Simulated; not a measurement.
Entries from a set of simulations; values are calculated unless marked as measured.

```
! title: 1T-MnI2 monolayer in a perpendicular field
! method: plane-wave DFT, PBE-D3(BJ), built-in PAW (and 1 further level or step)
! program: unnamed code
! settings of one run: cutoff 420 eV, 12×12×1 k-mesh, smearing width 0.02585 eV, collinear spin, 1 layers, stack 1T-MnI2 monolayer, starting moments 0.11 4.44 0.11 μB
! cost: 4 runs, 3.9 min in all on 2 threads of Intel Xeon Platinum 8488C (Sapphire Rapids), shared host (the runs of this entry)
! notes: The run is spin-polarised, with a total moment of 5.00 μB a cell (absolute 5.00). The program’s warnings: xc potential rough in thin density. Semilocal functionals give gaps that are too small, and excitons are not included. Spin-orbit coupling is left out, which matters for the bands of elements this heavy.
! gap without field: 1.01 eV
! ionisation energy, upper face: 5.31 eV
! electron affinity, upper face: 4.29 eV
! equivalent conductor thickness, atoms held: 5.41 Å
CELL_PARAMETERS angstrom
4.07737 0.00000 0.00000
-2.03869 3.53111 0.00000
0.00000 0.00000 21.33178
ATOMIC_POSITIONS crystal
I 0.66667 0.33333 0.42191
Mn 0.00000 0.00000 0.50000
I 0.33333 0.66667 0.57809
```

```
! title: 1T-CrTe2 monolayer in a perpendicular field
! method: plane-wave DFT, PBE-D3(BJ), built-in PAW (and 1 further level or step)
! program: unnamed code
! settings of one run: cutoff 420 eV, 18×18×1 k-mesh, smearing width 0.02585 eV, collinear spin, 1 layers, stack 1T-CrTe2 monolayer, starting moments -0.13 2.61 -0.13 μB
! cost: 4 runs, 3.4 min in all on 2 threads of Intel Xeon Platinum 8488C (Sapphire Rapids), shared host (the runs of this entry)
! notes: The run is spin-polarised, with a total moment of 2.45 μB a cell (absolute 3.29). The program’s warnings: xc potential rough in thin density. Spin-orbit coupling is left out, which matters for the bands of elements this heavy.
! gap without field: none
! work function, upper face: 5.02 eV
! equivalent conductor thickness, atoms held: 6.07 Å
CELL_PARAMETERS angstrom
3.62676 0.00000 0.00000
-1.81338 3.14087 0.00000
0.00000 0.00000 21.35061
ATOMIC_POSITIONS crystal
Te 0.66667 0.33333 0.42153
Cr 0.00000 0.00000 0.50000
Te 0.33333 0.66667 0.57847
```

[Logs are printed without paths, hosts, clocks, repeated set-up lines and the standing remarks that a program may print on its own settings, such as how far it seeks lower states.]

[Hosts, paths, dates, database ids (printed as entryN), source tags and the programs' standing remarks are cut or masked in the printed files.]

[Maps of the electrostatic potential energy from the program leave out the sawtooth potential of an applied field or a dipole correction, so their vacuum need not be flat; planar profiles and work functions include it.]
